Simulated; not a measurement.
# Which metal contacts 2H-WSe2? The Schottky-Mott estimate

If a metal and one layer of 2H-WSe2 lined up by their vacuum levels alone, the barrier for electrons would be the work function less the affinity, and that for holes the ionisation energy less the work function. What does that give for common contact metals?

**Method.** Plane waves with PAW datasets (the program's set soft_2), PBE. Layers: cell and atoms relaxed with a dispersion term, band edges read against the vacuum level. Here the gap is 1.66 eV, the ionisation energy 5.06 eV and the affinity 3.40 eV. Metals: relaxed slabs of 7 layers at the tabulated experimental lattice constant, Fermi-Dirac smearing of 0.1 eV, Ni with spin. Labels allow 0.1 eV either way.

What came out:

| metal | work function (eV) | barrier for electrons (eV) | barrier for holes (eV) | by the rule |
| --- | --- | --- | --- | --- |
| Sc(0001) | 3.59 | 0.19 | 1.47 | favours electrons |
| Al(111) | 4.03 | 0.63 | 1.03 | favours electrons |
| Hf(0001) | 4.33 | 0.93 | 0.73 | favours holes |
| Ti(0001) | 4.37 | 0.97 | 0.69 | favours holes |
| Ag(111) | 4.49 | 1.09 | 0.57 | favours holes |
| Mo(110) | 4.56 | 1.16 | 0.50 | favours holes |
| Cu(111) | 4.82 | 1.42 | 0.24 | favours holes |
| W(110) | 4.84 | 1.44 | 0.22 | favours holes |
| Ru(0001) | 5.01 | 1.61 | 0.05 | at the valence edge |
| Ni(111) | 5.06 | 1.66 | 0.00 | at the valence edge |
| Pd(111) | 5.24 | 1.84 | −0.18 | no barrier for holes |
| Au(111) | 5.27 | 1.87 | −0.21 | no barrier for holes |
| Pt(111) | 5.71 | 2.31 | −0.65 | no barrier for holes |

**Answer.** By the rule the Fermi level lies over the conduction edge for 0, inside the gap for 9 and under the valence edge for 4 of the 13 metals. The middle of the gap lies 4.23 eV under the vacuum level: metals with a smaller work function favour electrons, those with a larger one holes. Worked for Cu(111): 4.82 − 3.40 = 1.42 eV and 5.06 − 4.82 = 0.24 eV, which add up to the gap, 1.66 eV.

**Limits.** This is the limit without any interaction. A real contact lowers the metal's work function by compressing its electron tail, moves charge and can pin the Fermi level, so barriers at bonded contacts depend far less on the metal; van der Waals contacts come nearer to the rule. The layer is built from a prototype, and its stability was not tested. PBE gaps usually lie under quasiparticle gaps, which makes the two barriers together too small, and a missing barrier can be an artefact of that. Spin-orbit coupling is left out; in such layers it splits the valence bands and can move the edges by a tenth of an eV or more. The table is a selection: not every member that was run is listed.

Measured cost of this study's runs, whether or not they are used above, on shared hosts:

| run | level | formula | atoms | k-mesh | cutoff | hardware | runs | wall time |
| --- | --- | --- | --- | --- | --- | --- | --- | --- |
| cell relaxation | PBE-D3(BJ) | WSe2 | 3 | 12×12×1 | 420 eV | 2 threads of Arm Neoverse V1 | 1 | 46 s |
| SCF, bands and DOS | PBE-D3(BJ) | WSe2 | 3 | 18×18×1 | 420 eV | 2 threads of Arm Neoverse V1 | 1 | 18 s |
| SCF and bands | PBE-D3(BJ) | WSe2 | 3 | 18×18×1 | 420 eV | 2 threads of Arm Neoverse V1 | 2 | 18 s each |
| SCF | PBE | Sc | 7 | 14×14×1 | 420 eV to 1350 eV | 2 threads of Intel Xeon 6975P-C (Granite Rapids) | 3 | 40 s to 3.2 min each |
| SCF | LDA | Sc | 7 | 14×14×1 | 420 eV to 1061.2 eV | 2 threads of Intel Xeon 6975P-C (Granite Rapids) | 2 | 42 s to 3.1 min each |
| SCF | PBEsol | Sc | 7 | 14×14×1 | 420 eV | 2 threads of Intel Xeon 6975P-C (Granite Rapids) | 1 | 42 s |
| SCF | RPBE | Sc | 7 | 14×14×1 | 420 eV | 2 threads of Intel Xeon 6975P-C (Granite Rapids) | 1 | 43 s |
| SCF | r2SCAN | Sc | 7 | 14×14×1 | 500 eV | 2 threads of Intel Xeon 6975P-C (Granite Rapids) | 1 | 67 s |
| relaxation of atoms | PBE | Sc | 7 | 14×14×1 | 420 eV | 2 threads of Intel Xeon 6975P-C (Granite Rapids) | 1 | 50 s |
| SCF | PBE | Al | 7 | 16×16×1 | 420 eV to 570 eV | 2 threads of Arm Neoverse V2 | 3 | 8.6 to 12 s each |
| SCF | LDA | Al | 7 | 16×16×1 | 420 eV to 598.7 eV | 2 threads of Arm Neoverse V2 | 2 | 8.1 to 12 s each |
| SCF | PBEsol | Al | 7 | 16×16×1 | 420 eV | 2 threads of Arm Neoverse V2 | 1 | 7.6 s |
| SCF | RPBE | Al | 7 | 16×16×1 | 420 eV | 2 threads of Arm Neoverse V2 | 1 | 7.6 s |
| SCF | r2SCAN | Al | 7 | 16×16×1 | 500 eV | 2 threads of Arm Neoverse V2 | 1 | 16 s |
| relaxation of atoms | PBE | Al | 7 | 16×16×1 | 420 eV | 2 threads of Arm Neoverse V2 | 1 | 13 s |
| SCF | PBE | Hf | 7 | 15×15×1 | 420 eV to 1230 eV | 4 threads of Intel Xeon 6975P-C (Granite Rapids) | 3 | 51 s to 2.9 min each |
| SCF | LDA | Hf | 7 | 15×15×1 | 420 eV to 789.1 eV | 4 threads of Intel Xeon 6975P-C (Granite Rapids) | 2 | 45 to 48 s each |
| SCF | PBEsol | Hf | 7 | 15×15×1 | 420 eV | 4 threads of Intel Xeon 6975P-C (Granite Rapids) | 1 | 49 s |
| SCF | RPBE | Hf | 7 | 15×15×1 | 420 eV | 4 threads of Intel Xeon 6975P-C (Granite Rapids) | 1 | 49 s |
| SCF | r2SCAN | Hf | 7 | 15×15×1 | 500 eV | 4 threads of Intel Xeon 6975P-C (Granite Rapids) | 1 | 85 s |
| relaxation of atoms | PBE | Hf | 7 | 15×15×1 | 420 eV | 4 threads of Intel Xeon 6975P-C (Granite Rapids) | 1 | 2.8 min |
| SCF | PBE, spin-orbit | Hf | 7 | 15×15×1 | 420 eV | 4 threads of Intel Xeon 6975P-C (Granite Rapids) | 1 | 5.3 min |
| SCF | PBE | Ti | 7 | 16×16×1 | 420 eV to 1230 eV | 2 threads of Arm Neoverse N1 | 3 | 63 s to 7.6 min each |
| SCF | LDA | Ti | 7 | 16×16×1 | 420 eV to 1142.9 eV | 2 threads of Arm Neoverse N1 | 2 | 63 s to 6.5 min each |
| SCF | PBEsol | Ti | 7 | 16×16×1 | 420 eV | 2 threads of Arm Neoverse N1 | 1 | 62 s |
| SCF | RPBE | Ti | 7 | 16×16×1 | 420 eV | 2 threads of Arm Neoverse N1 | 1 | 60 s |
| SCF | r2SCAN | Ti | 7 | 16×16×1 | 500 eV | 2 threads of Arm Neoverse N1 | 1 | 2.1 min |
| relaxation of atoms | PBE | Ti | 7 | 16×16×1 | 420 eV | 2 threads of Arm Neoverse N1 | 1 | 3.1 min |
| SCF | PBE | various | 7 | 16×16×1 to 18×18×1 | 420 eV to 1800 eV | 4 threads of Arm Neoverse N1 | 24 | 37 s to 23 min each |
| SCF | LDA | various | 7 | 16×16×1 to 18×18×1 | 420 eV to 1251.7 eV | 4 threads of Arm Neoverse N1 | 16 | 36 s to 5.9 min each |
| SCF | PBEsol | various | 7 | 16×16×1 to 18×18×1 | 420 eV | 4 threads of Arm Neoverse N1 | 8 | 37 s to 1.7 min each |
| SCF | RPBE | various | 7 | 16×16×1 to 18×18×1 | 420 eV | 4 threads of Arm Neoverse N1 | 8 | 36 s to 1.7 min each |
| SCF | r2SCAN | various | 7 | 16×16×1 to 18×18×1 | 500 eV | 4 threads of Arm Neoverse N1 | 8 | 73 s to 3.1 min each |
| relaxation of atoms | PBE | various | 7 | 16×16×1 to 18×18×1 | 420 eV | 4 threads of Arm Neoverse N1 | 8 | 82 s to 4.4 min each |
| SCF | PBE, spin-orbit | various | 7 | 16×16×1 to 17×17×1 | 420 eV | 4 threads of Arm Neoverse N1 | 7 | 4.8 to 13 min each |
| SCF | PBE, spin-polarised | Ni | 7 | 19×19×1 | 420 eV to 1400 eV | 4 threads of Arm Neoverse N1 | 2 | 2.9 to 15 min each |
| SCF | LDA, spin-polarised | Ni | 7 | 19×19×1 | 420 eV to 1333.4 eV | 4 threads of Arm Neoverse N1 | 2 | 3.7 to 14 min each |
| SCF | PBEsol, spin-polarised | Ni | 7 | 19×19×1 | 420 eV | 4 threads of Arm Neoverse N1 | 1 | 2.9 min |
| SCF | RPBE, spin-polarised | Ni | 7 | 19×19×1 | 420 eV | 4 threads of Arm Neoverse N1 | 1 | 2.8 min |
| SCF | r2SCAN, spin-polarised | Ni | 7 | 19×19×1 | 500 eV | 4 threads of Arm Neoverse N1 | 1 | 34 min |
| relaxation of atoms | PBE, spin-polarised | Ni | 7 | 19×19×1 | 420 eV | 4 threads of Arm Neoverse N1 | 1 | 4.9 min |
